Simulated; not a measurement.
**Se on Al(110), shortbridge start, 2x2 cell: photoemission fingerprints**

Wanted: core-level shifts and unfolded surface bands for Se on Al(110), shortbridge start, 2x2 cell.

Method: DFT, PBE, plane-wave PAW, default files, scalar-relativistic.

### Step 1. Set-up

The cell holds 5 atoms: 5 Al. Cell: a = 4.040 Å, b = 2.857 Å, c = 20.713 Å, α = 90.0°, β = 90.0°, γ = 90.0°. It derives from Al. Vacuum lies along c.

### Step 2. The clean face

The clean face is the reference for what the added atoms change.

input.yaml

```yaml
crystal:
  lattice:
    - [4.04, 0.0, 0.0]
    - [0.0, 2.856711396, 0.0]
    - [0.0, 0.0, 20.713422792]
  atoms:
    - { symbol: Al, position: [0.0, 0.0, 0.637915951] }
    - { symbol: Al, position: [0.5, 0.5, 0.568957975] }
    - { symbol: Al, position: [0.0, 0.0, 0.5] }
    - { symbol: Al, position: [0.5, 0.5, 0.431042025] }
    - { symbol: Al, position: [0.0, 0.0, 0.362084049] }
kpoints:
  mp_grid: { grid: [10, 14, 1] }
scf:
  occupations: { method: fermi_dirac, width: 0.05 }
  n_extra_bands: 12
hamiltonian:
  xc: pbe
  pseudopotentials: { kind: paw }
output:
  forces: true
  write_potential: true
  volumetric_format: []
  dos:
    projected: true
    de: 0.05
    e_range: [-30, 12]
    method: { smearing: { sigma: 0.1, scheme: gaussian } }
efield:
  axis: 3
  dipole_correction: true
relax:
  f_tol: 0.03
  max_steps: 50
  constraints: [{ sites: [2, 3, 4] }]
```

On the command line:

```bash
dft run input.yaml --threads 4 --pin off --max-ram 12288MiB --backend cpu --events-out ev --progress --plain --runs-dir out
```

Numbers of over 12 decimals in the logs are rounded to 6 here.

The program printed:

```text
scf.n_extra_bands = 12 over 8 filled bands (N_el = 15.0): the run solves 20 bands
Engine: dft, x86_64-unknown-linux-gnu
Pseudopotentials: kind: paw
Pseudopotential: Al, paw, valence charge 3, recommended cutoff 420 eV (normal), Al.paw
Functional definition: PBE
  parameter kappa = 0.804
  parameter beta = 0.066725
  exchange = pbe_x(kappa = kappa, mu = beta*pi^2/3)
  correlation = pbe_c(beta = beta)
Crystal: 5 atoms, lattice volume = 239.056 Å³
Basis set: ecut = 420 eV, 4701 PW (Γ), exchange–correlation on 60×40×288 points (8 copies of the dense FFT grid, shifted against one another)
Bands: 20, of which v1, the nominal top of the filled ones, is band 8 counted from 1 (7 counted from 0)
Symmetry: 4 space group operations
k-points: 48 of 140
Non-local potential: Al, projectors of the file, l = 0: 2, l = 1: 2, l = 2: 1
PAW form: soft (Blöchl's): semilocal exchange-correlation on the pseudo side does not see the compensation charge
PAW one-centre angular grid: Al, 110 points (default); XC on 64 Gauss nodes
Initial density: superposition of atomic densities (neutral atoms: chi_scale 0, normalization atom), corrected by the library's trained network
Initial wavefunctions: pseudopotential atomic-orbital guess
Functional: x = pbe(κ = 0.804, μ = 0.219515), c = pbe(β = 0.066725)
SCF iter   1: F=—  HF=-2686.119539 eV  |F-HF|=—  |Δ(HF+E_count)|=         —  Δρ=1.16e-3  dr2=7.16e-3  ethr=1.77e-3  p=0.000 e·Å  D=2.99e-14 V/Å  ΔV_dip=-0.00 eV  dr2_dipole=3.52e-9  V_vac-E_F(+/−)=3.93/3.93 eV  ⟨swp⟩=8.6  Hψ=6964  notcnv=0  defer=47
efield: sawtooth ramp at fractional position 0.9500 (placed from the atoms, in the widest stretch of the axis that holds none; the zero of the levels goes with the place), width 0.1000; the density the first Hamiltonian is built on has a dipole p = 0.000 e·Å; the dipole correction subtracts the counter field D = 2.99e-14 V/Å, which shifts the + side's vacuum level by -0.00 eV against the − side's; the planar-averaged density in the ramp window peaks in size at 6.9e-5 e/Å³
preconditioner: auto → LDOS  [metal: Δε(μ)=0.082 eV  Ē_g=8.169 eV  σ=0.050 eV  W_gap=0.37  n_scr=20 (ndim 8)  ℏωp=9.3 eV  f_vac=0.499  D(μ)=1.21/eV (n_scr^D=6)  β→1.0]
SCF iter   2: F=—  HF=-2686.120031 eV  |F-HF|=—  |Δ(HF+E_count)|=   4.92e-4  Δρ=3.15e-4  dr2=1.13e-3  ethr=4.77e-5  p=0.000 e·Å  D=2.53e-6 V/Å  ΔV_dip=-0.00 eV  dr2_dipole=2.11e-8  V_vac-E_F(+/−)=3.91/3.91 eV  ⟨swp⟩=3.1  Hψ=2027  notcnv=0  defer=195
SCF iter   3: F=—  HF=-2686.120002 eV  |F-HF|=—  |Δ(HF+E_count)|=   2.91e-5  Δρ=1.07e-4  dr2=3.22e-4  ethr=7.50e-6  p=0.000 e·Å  D=3.58e-6 V/Å  ΔV_dip=-0.00 eV  dr2_dipole=6.91e-9  V_vac-E_F(+/−)=3.94/3.94 eV  ⟨swp⟩=1.9  Hψ=959  notcnv=0  defer=195
iter 4 did not close the SCF: its close was put off for the readings that it lacked (scf_convergence_deferred on its scf_iter line)
SCF iter   4: F=-2686.119968 eV  HF=-2686.119979 eV  |F-HF|=1.07e-5  |Δ(HF+E_count)|=   2.34e-5  Δρ=4.16e-5  dr2=1.68e-5  ethr=2.15e-6  p=0.000 e·Å  D=1.83e-7 V/Å  ΔV_dip=-0.00 eV  dr2_dipole=4.36e-10  V_vac-E_F(+/−)=3.93/3.93 eV  ⟨swp⟩=1.5  Hψ=871  notcnv=0  defer=195
iter 5 did not close the SCF: its close was put off for the readings that it lacked (scf_convergence_deferred on its scf_iter line)
SCF iter   5: F=-2686.119977 eV  HF=-2686.119977 eV  |F-HF|=2.89e-7  |Δ(HF+E_count)|=   1.55e-6  Δρ=1.11e-5  dr2=8.88e-7  ethr=1.12e-7  p=-0.000 e·Å  D=-7.28e-8 V/Å  ΔV_dip=0.00 eV  dr2_dipole=8.91e-13  V_vac-E_F(+/−)=3.93/3.93 eV  ⟨swp⟩=2.0  Hψ=983  notcnv=0  defer=195
SCF iter   6: F=-2686.119977 eV  HF=-2686.119977 eV  |F-HF|=8.59e-9  |Δ(HF+E_count)|=   1.55e-7  Δρ=1.70e-6  dr2=2.52e-8  ethr=5.92e-9  p=0.000 e·Å  D=1.47e-8 V/Å  ΔV_dip=-0.00 eV  dr2_dipole=2.36e-11  V_vac-E_F(+/−)=3.93/3.93 eV  ⟨swp⟩=13.7  Hψ=6765  notcnv=0
SCF 1 converged in 6 iterations: F = -2686.119977 eV  dr2 = 2.52e-8
  greatest PAW one-centre occupation: 0.486 electrons in one spin orbital (limit 2), on the Al atom at site 0 (counted from 0), in its partial waves of l = 0
relax step   1: F+E_penalty+E_count = -2686.11997722 eV  Δ(F+E_penalty+E_count) = +0.000e0 eV  max|allowed force component| = 2.312e-1 eV/Å  Δτ_max = 0.0000 Å  (6 SCF iters, dr2 threshold 2.25e-5 eV, accepted)
Initial density: handed on by an earlier stage of this run
Initial wavefunctions: those handed on with the density
iter 1 solved again at ethr=8.52e-5 eV; its pass at ethr=3.10e-3 eV (dr2=1.28e-2 eV) is discarded
SCF iter   1: F=—  HF=-2686.130650 eV  |F-HF|=—  |Δ(HF+E_count)|=         —  Δρ=1.25e-3  dr2=1.80e-2  ethr=8.52e-5  p=0.000 e·Å  D=6.49e-9 V/Å  ΔV_dip=-0.00 eV  dr2_dipole=3.64e-4  V_vac-E_F(+/−)=3.95/3.95 eV  ⟨swp⟩=2.2  Hψ=4997  notcnv=0  defer=211
efield: sawtooth ramp at fractional position 0.9500 (handed on by an earlier solve), width 0.1000; the density the first Hamiltonian is built on has a dipole p = 0.000 e·Å; the dipole correction subtracts the counter field D = 6.49e-9 V/Å, which shifts the + side's vacuum level by -0.00 eV against the − side's; the planar-averaged density in the ramp window peaks in size at 1.9e-6 e/Å³
eigensolver tolerance schedule calibrated: the retry pair's looser diagonalisation under-reported the residual by θ = 0.29 (0.19/decade); ethr = c·dr2/N_el runs at the constant in force after the calibration composes with the one it found (an armed cap, an earlier calibration), c = 2.9e-2
preconditioner: auto → LDOS  [metal: Δε(μ)=0.035 eV  Ē_g=8.217 eV  σ=0.050 eV  W_gap=0.17  n_scr=20 (ndim 8)  ℏωp=9.3 eV  f_vac=0.505  D(μ)=1.21/eV (n_scr^D=6)  β→1.0]
SCF iter   2: F=—  HF=-2686.129950 eV  |F-HF|=—  |Δ(HF+E_count)|=   7.00e-4  Δρ=9.30e-4  dr2=1.38e-2  ethr=3.48e-5  p=0.004 e·Å  D=3.35e-3 V/Å  ΔV_dip=-0.07 eV  dr2_dipole=3.40e-5  V_vac-E_F(+/−)=3.86/3.93 eV  ⟨swp⟩=2.1  Hψ=1500  notcnv=0  defer=211
SCF iter   3: F=—  HF=-2686.127579 eV  |F-HF|=—  |Δ(HF+E_count)|=   2.37e-3  Δρ=1.44e-4  dr2=3.76e-4  ethr=2.67e-5  p=-0.002 e·Å  D=-1.15e-3 V/Å  ΔV_dip=0.02 eV  dr2_dipole=1.05e-4  V_vac-E_F(+/−)=3.96/3.94 eV  ⟨swp⟩=2.4  Hψ=1300  notcnv=0  defer=211
SCF iter   4: F=—  HF=-2686.127764 eV  |F-HF|=—  |Δ(HF+E_count)|=   1.85e-4  Δρ=4.88e-5  dr2=3.88e-5  ethr=7.25e-7  p=-0.001 e·Å  D=-4.56e-4 V/Å  ΔV_dip=0.01 eV  dr2_dipole=1.78e-5  V_vac-E_F(+/−)=3.95/3.94 eV  ⟨swp⟩=2.4  Hψ=1279  notcnv=0  defer=211
SCF iter   5: F=-2686.127766 eV  HF=-2686.127766 eV  |F-HF|=2.83e-7  |Δ(HF+E_count)|=   1.84e-6  Δρ=9.88e-6  dr2=4.35e-7  ethr=6.45e-9  p=-0.001 e·Å  D=-7.66e-4 V/Å  ΔV_dip=0.02 eV  dr2_dipole=2.10e-10  V_vac-E_F(+/−)=3.96/3.94 eV  ⟨swp⟩=14.7  Hψ=7005  notcnv=0
SCF 2 converged in 5 iterations: F = -2686.127766 eV  dr2 = 4.35e-7
  greatest PAW one-centre occupation: 0.486 electrons in one spin orbital (limit 2), on the Al atom at site 4 (counted from 0), in its partial waves of l = 0
relax step   2: F+E_penalty+E_count = -2686.12776637 eV  Δ(F+E_penalty+E_count) = -7.789e-3 eV  max|allowed force component| = 7.217e-2 eV/Å  Δτ_max = 0.1059 Å  (5 SCF iters, dr2 threshold 3.34e-6 eV, accepted)
SCF iter   1: F=—  HF=-2686.129498 eV  |F-HF|=—  |Δ(HF+E_count)|=         —  Δρ=3.89e-4  dr2=1.83e-3  ethr=1.05e-4  p=-0.001 e·Å  D=-7.66e-4 V/Å  ΔV_dip=0.02 eV  dr2_dipole=4.94e-5  V_vac-E_F(+/−)=3.95/3.94 eV  ⟨swp⟩=2.9  Hψ=2610  notcnv=0  defer=206
efield: sawtooth ramp at fractional position 0.9500 (handed on by an earlier solve), width 0.1000; the density the first Hamiltonian is built on has a dipole p = -0.001 e·Å; the dipole correction subtracts the counter field D = -7.66e-4 V/Å, which shifts the + side's vacuum level by +0.02 eV against the − side's; the planar-averaged density in the ramp window peaks in size at 1.8e-6 e/Å³
preconditioner: auto → LDOS  [metal: Δε(μ)=0.084 eV  Ē_g=8.183 eV  σ=0.050 eV  W_gap=0.40  n_scr=20 (ndim 8)  ℏωp=9.3 eV  f_vac=0.502  D(μ)=1.20/eV (n_scr^D=6)  β→1.0]
SCF iter   2: F=—  HF=-2686.129416 eV  |F-HF|=—  |Δ(HF+E_count)|=   8.14e-5  Δρ=2.93e-4  dr2=1.80e-3  ethr=1.22e-5  p=-0.002 e·Å  D=-1.87e-3 V/Å  ΔV_dip=0.04 eV  dr2_dipole=4.84e-5  V_vac-E_F(+/−)=3.98/3.94 eV  ⟨swp⟩=2.5  Hψ=1768  notcnv=0  defer=206
SCF iter   3: F=—  HF=-2686.129140 eV  |F-HF|=—  |Δ(HF+E_count)|=   2.76e-4  Δρ=4.24e-5  dr2=3.10e-5  ethr=1.20e-5  p=-0.001 e·Å  D=-5.50e-4 V/Å  ΔV_dip=0.01 eV  dr2_dipole=7.82e-6  V_vac-E_F(+/−)=3.95/3.94 eV  ⟨swp⟩=1.9  Hψ=909  notcnv=0  defer=206
SCF iter   4: F=—  HF=-2686.129349 eV  |F-HF|=—  |Δ(HF+E_count)|=   2.09e-4  Δρ=2.29e-5  dr2=9.90e-6  ethr=2.07e-7  p=-0.001 e·Å  D=-6.30e-4 V/Å  ΔV_dip=0.01 eV  dr2_dipole=1.38e-6  V_vac-E_F(+/−)=3.95/3.94 eV  ⟨swp⟩=2.3  Hψ=1063  notcnv=0  defer=206
SCF iter   5: F=—  HF=-2686.129348 eV  |F-HF|=—  |Δ(HF+E_count)|=   1.23e-6  Δρ=6.53e-6  dr2=4.98e-7  ethr=6.60e-8  p=-0.001 e·Å  D=-6.02e-4 V/Å  ΔV_dip=0.01 eV  dr2_dipole=1.82e-8  V_vac-E_F(+/−)=3.95/3.94 eV  ⟨swp⟩=1.5  Hψ=862  notcnv=0  defer=206
SCF iter   6: F=-2686.129348 eV  HF=-2686.129348 eV  |F-HF|=1.70e-8  |Δ(HF+E_count)|=   7.66e-8  Δρ=1.76e-6  dr2=2.95e-8  ethr=6.67e-10  p=-0.001 e·Å  D=-5.95e-4 V/Å  ΔV_dip=0.01 eV  dr2_dipole=1.41e-9  V_vac-E_F(+/−)=3.95/3.94 eV  ⟨swp⟩=14.2  Hψ=6281  notcnv=0
SCF 3 converged in 6 iterations: F = -2686.129348 eV  dr2 = 2.95e-8
relax step   3: F+E_penalty+E_count = -2686.12934829 eV  Δ(F+E_penalty+E_count) = -1.582e-3 eV  max|allowed force component| = 9.191e-3 eV/Å  Δτ_max = 0.0261 Å  (6 SCF iters, accepted)
NSCF: frozen V_eff on 48 k-points
the search or the solves at the SCF's close seem to have found levels that the self-consistency loop had missed (the run counts 1). By its estimate they hold under 1e-12 electrons; where the run keeps them, the occupations were computed again with them
WARN: The output density's exchange-correlation potential varies sharply where the density is thin. Do not read a vacuum level from v_tot or v_xc, or from such a field of the output density. On a cell that repeats whose density bears no net charge and no dipole along the vacuum's axis use v_es (v_loc + v_h of the components); under efield.dipole_correction with no amplitude use v_es + v_field, which holds any externa [...]
SCF converged after 6 iterations
Free energy (F): -2686.129348 eV
Harris-Foulkes:  -2686.129348 eV  (|F-HF|=1.70e-8)
Internal energy: -2686.118474 eV  (E = F + TS)
E sigma→0 (E₀):  -2686.123911 eV
Entropy (-TS):   -0.010874 eV (-2.175 meV/atom)
Fermi energy:    0.254138 eV
Dipole field:    D = -0.000641 V/Å  (p = -0.000847 e·Å, saw-weighted, corrected)
Work function:   Φ+ = 3.9512 eV   Φ− = 3.9379 eV
Levels:          The Fermi level and band energies are counted from a zero that moves with the ramp; work functions are not
--- Per-component energies (eV) ---
  E_band       = -58.500524
  E_kinetic    = 107.408944
  E_local      = -2547.551005  (includes V_loc(G=0)·N_el)
  E_nonlocal   = 52.624563
  E_hartree    = 1243.384495
  E_xc         = -194.795620
  E_vxc        = -139.536821  (∫ρ·V_xc dr)
  E_paw        = -2336.535294  (= ΣΔE_a)
  E_vpaw       = -18.210691  (= ΣTr[D̂ρ^β])
  E_aug_tail   = -0.000011  (compensation charges beyond the density's cutoff)
  E_efield     = 0.000000  (sawtooth field / dipole correction)
  E_vefield    = -0.000167  (∫n·V_field dr)
  E_ewald      = 989.345453
  E_smearing   = -0.010874  (= −TS)
  E_closure    = -0.000000  (closes the sum)
  Σ components = -2686.129348   (vs F -2686.129348, Δ=0.00e0)
--- Forces (eV/Å), atoms counted from 1 ---
  atom   1  Al     0.00000000     0.00000000    -0.00053790
  atom   2  Al     0.00000000     0.00000000     0.00919120
  atom   3  Al     0.00000000     0.00000000    -0.15477723
  atom   4  Al     0.00000000     0.00000000    -0.07206202
  atom   5  Al     0.00000000     0.00000000     0.21816853
  max |Σ_I F_I| component: 1.74e-5 eV/Å
--- Band table (eV; the first three rows and the last of 48) ---
  k-point 0: bands = [... 4 lower, -2.2390, -0.8325, -0.6061, -0.5440, 0.9600, 1.9611, 2.2686, 3.5593, ... 8 higher]
  k-point 1: bands = [... 4 lower, -2.1544, -0.7464, -0.5216, -0.4605, 1.0451, 2.0457, 2.3444, 3.6160, ... 8 higher]
  k-point 2: bands = [... 4 lower, -1.9010, -0.5003, -0.2680, -0.2159, 1.2936, 2.2995, 2.4112, 2.5290, ... 8 higher]
  k-point 47: bands = [... 4 lower, -2.4293, -2.4273, -2.2389, -1.1171, -0.5273, 0.5844, 0.9245, 1.0878, ... 8 higher]
--- Relaxed structure (3 steps of the walk, 3 accepted, 0 SCFs on fresh bases) ---
  F+E_penalty+E_count = -2686.12934829 eV   max|allowed force component| = 9.191e-3 eV/Å
  atoms:
    - { symbol: Al, position: [0.0, 0.0, 0.634066] }
    - { symbol: Al, position: [0.5, 0.5, 0.568595] }
    - { symbol: Al, position: [0.0, 0.0, 0.5] }
    - { symbol: Al, position: [0.5, 0.5, 0.431042] }
    - { symbol: Al, position: [0.0, 0.0, 0.362084049] }
```

Wall time 8.2 s (4 threads of Intel Xeon Platinum 8488C (Sapphire Rapids), shared host); peak memory 0.66 GiB.

Step by step:

| step | energy less that of the first step (eV) | largest force component (eV/Å) |
| --- | --- | --- |
| 1 | 0.0000 | 0.2312 |
| 2 | -0.0078 | 0.0722 |
| 3 | -0.0094 | 0.0092 |

Forces are held to the 4 operations that the run works with; a distortion that breaks them can't arise in this run.

The atoms that moved most (Å):

| atom | dx | dy | dz | length |
| --- | --- | --- | --- | --- |
| Al1 | 0.000 | 0.000 | -0.080 | 0.080 |
| Al2 | 0.000 | 0.000 | -0.008 | 0.008 |

Final coordinates:

```xyz
5
Lattice="4.0400 0.0000 0.0000 0.0000 2.8567 0.0000 0.0000 0.0000 20.7134" Properties=species:S:1:pos:R:3
Al    0.0000    0.0000   13.1337
Al    2.0200    1.4284   11.7776
Al    0.0000    0.0000   10.3567
Al    2.0200    1.4284    8.9284
Al    0.0000    0.0000    7.5000
```

This step gave:

```yaml
free_energy: -2686.1293 eV
energy_at_zero_smearing: -2686.1239 eV
smearing_term_ts: 0.01087 eV
fermi_energy: 0.2541 eV
symmetry_operations: 4
zero_of_energy: Fermi level
share_of_occupied_states_in_no_projected_shell: 0.0158 of the occupied states in the window
dos_at_the_fermi_level: 1.192 states/eV/cell
work_function_upper_face: 3.951 eV
work_function_lower_face: 3.938 eV
```

The DOS has structure finer than the step of the table below, so its rows give means over 0.5 eV, whole bins alone (the curve runs from -12.4 to 5.72 eV). Peaks (eV: height): total -3.17: 2.92, -1.77: 2.68, 0.53: 3.32, 1.12: 3.38, 2.12: 3.90, 4.53: 4.38, 5.33: 5.05; Al 3p 0.53: 2.26, 1.12: 2.27, 2.02: 2.81, 3.02: 2.24, 3.42: 2.22, 4.03: 2.32, 4.53: 2.33; Al 3s -4.88: 0.975, -4.17: 0.858, -3.48: 0.871, -3.17: 0.919, 0.23: 0.877, 0.53: 0.883, 1.12: 0.917.

Table of DOS by E, zero at the Fermi level; means over each step; values in states/eV/cell:

| E (eV) | total | Al 3p | Al 3s |
| --- | --- | --- | --- |
| -11.5 | 0 | 0 | 0 |
| -11.0 | 0.00819 | 0.00157 | 0.00660 |
| -10.5 | 0.390 | 0.121 | 0.269 |
| -10.0 | 0.514 | 0.244 | 0.269 |
| -9.5 | 0.430 | 0.240 | 0.189 |
| -9.0 | 0.751 | 0.439 | 0.310 |
| -8.5 | 0.990 | 0.581 | 0.406 |
| -8.0 | 0.945 | 0.574 | 0.368 |
| -7.5 | 1.10 | 0.695 | 0.400 |
| -7.0 | 0.945 | 0.613 | 0.329 |
| -6.5 | 1.00 | 0.641 | 0.357 |
| -6.0 | 1.64 | 1.02 | 0.615 |
| -5.5 | 1.49 | 0.896 | 0.585 |
| -5.0 | 1.60 | 0.968 | 0.620 |
| -4.5 | 1.48 | 0.868 | 0.599 |
| -4.0 | 1.45 | 0.907 | 0.523 |
| -3.5 | 1.75 | 1.11 | 0.609 |
| -3.0 | 2.20 | 1.53 | 0.630 |
| -2.5 | 2.03 | 1.50 | 0.489 |
| -2.0 | 2.29 | 1.75 | 0.503 |
| -1.5 | 2.05 | 1.47 | 0.531 |
| -1.0 | 1.90 | 1.27 | 0.566 |
| -0.5 | 2.37 | 1.66 | 0.614 |
| 0.0 | 1.83 | 1.15 | 0.590 |
| 0.5 | 3.04 | 2.05 | 0.831 |
| 1.0 | 2.79 | 1.87 | 0.763 |
| 1.5 | 2.21 | 1.57 | 0.487 |
| 2.0 | 3.09 | 2.19 | 0.600 |
| 2.5 | 2.43 | 1.61 | 0.542 |
| 3.0 | 2.96 | 1.94 | 0.574 |
| 3.5 | 3.31 | 2.01 | 0.603 |
| 4.0 | 3.69 | 2.05 | 0.570 |
| 4.5 | 3.90 | 1.97 | 0.560 |
| 5.0 | 4.41 | 1.94 | 0.454 |

The planar mean, electrostatic potential oscillates, so the rows of the table below give means over windows of 0.5 Å about each position, cut where the curve ends. Its maxima inside the range that stand out by 2 % of the span (Å: eV): 8.92: -4.24, 10.36: -4.28, 11.80: -4.38. Its minima: 8.20: -5.26, 9.64: -5.28, 11.08: -5.35, 12.51: -5.78.

From the Fermi level. Planar mean, electrostatic potential against z; means over each step:

| z (Å) | planar mean, electrostatic potential (eV) |
| --- | --- |
| 0.0 | 3.94 |
| 0.5 | 3.94 |
| 1.0 | 3.94 |
| 1.5 | 3.94 |
| 2.0 | 3.94 |
| 2.5 | 3.94 |
| 3.0 | 3.94 |
| 3.5 | 3.94 |
| 4.0 | 3.93 |
| 4.5 | 3.91 |
| 5.0 | 3.86 |
| 5.5 | 3.67 |
| 6.0 | 3.02 |
| 6.5 | 1.09 |
| 7.0 | -2.34 |
| 7.5 | -3.79 |
| 8.0 | -4.88 |
| 8.5 | -4.82 |
| 9.0 | -4.36 |
| 9.5 | -5.04 |
| 10.0 | -4.74 |
| 10.5 | -4.46 |
| 11.0 | -5.16 |
| 11.5 | -4.66 |
| 12.0 | -4.77 |
| 12.5 | -5.55 |
| 13.0 | -4.29 |
| 13.5 | -2.93 |
| 14.0 | 0.140 |
| 14.5 | 2.72 |
| 15.0 | 3.57 |
| 15.5 | 3.84 |
| 16.0 | 3.92 |
| 16.5 | 3.94 |
| 17.0 | 3.95 |
| 17.5 | 3.95 |
| 18.0 | 3.95 |
| 18.5 | 3.95 |
| 19.0 | 3.95 |
| 19.5 | 3.95 |
| 20.0 | 3.95 |
| 20.5 | 3.95 |

The spectra weight each projected shell by its atomic cross section (Dirac–Hartree–Slater) and angular factor, for linear light with the analyser at 30° from the polarisation. Broadening, on top of any smearing of the DOS itself: a Gaussian of 0.2 eV and a Lorentzian of 0.1 eV plus 0.03 times the binding energy (full widths), Fermi edge at 300 K. Each atom is damped by exp[−depth/(λ cos θ)], θ = 30° from the normal, λ from the universal curve. Curves are cut 10 eV under the photon energy, above any shell that the free atom's threshold puts out of reach, or at the lower edge of the window: 11.2 eV at 21.2 eV, 12.4 eV at 100 eV, 12.4 eV at 1486.7 eV and 12.4 eV at 9251.7 eV. Dipole terms alone, which is rough above 3 keV; no background, satellites or final-state effects.

Share of each shell in the spectrum's area (%), by photon energy:

| shell | 21.2 eV | 100 eV | 1486.7 eV | 9251.7 eV |
| --- | --- | --- | --- | --- |
| Al 3s | 75.1 | 43.9 | 86.5 | 98.0 |
| Al 3p | 24.9 | 56.1 | 13.5 | 2.0 |

The DOS is smeared over a finite mesh, so a small value at the Fermi level depends on both. At the Fermi level the DOS is 1.19 states/eV a cell, and on the broadened curves Al 3p holds 66 % of the total there.

(Part 1 of 5 ends here.)

[Logs are printed without paths, hosts, clocks, repeated set-up lines and the standing remarks that a program may print on its own settings, such as how far it seeks lower states.]

[Hosts, paths, dates, database ids (printed as entryN), source tags and the programs' standing remarks are cut or masked in the printed files.]

[Maps of the electrostatic potential energy from the program leave out the sawtooth potential of an applied field or a dipole correction, so their vacuum need not be flat; work functions include it.]
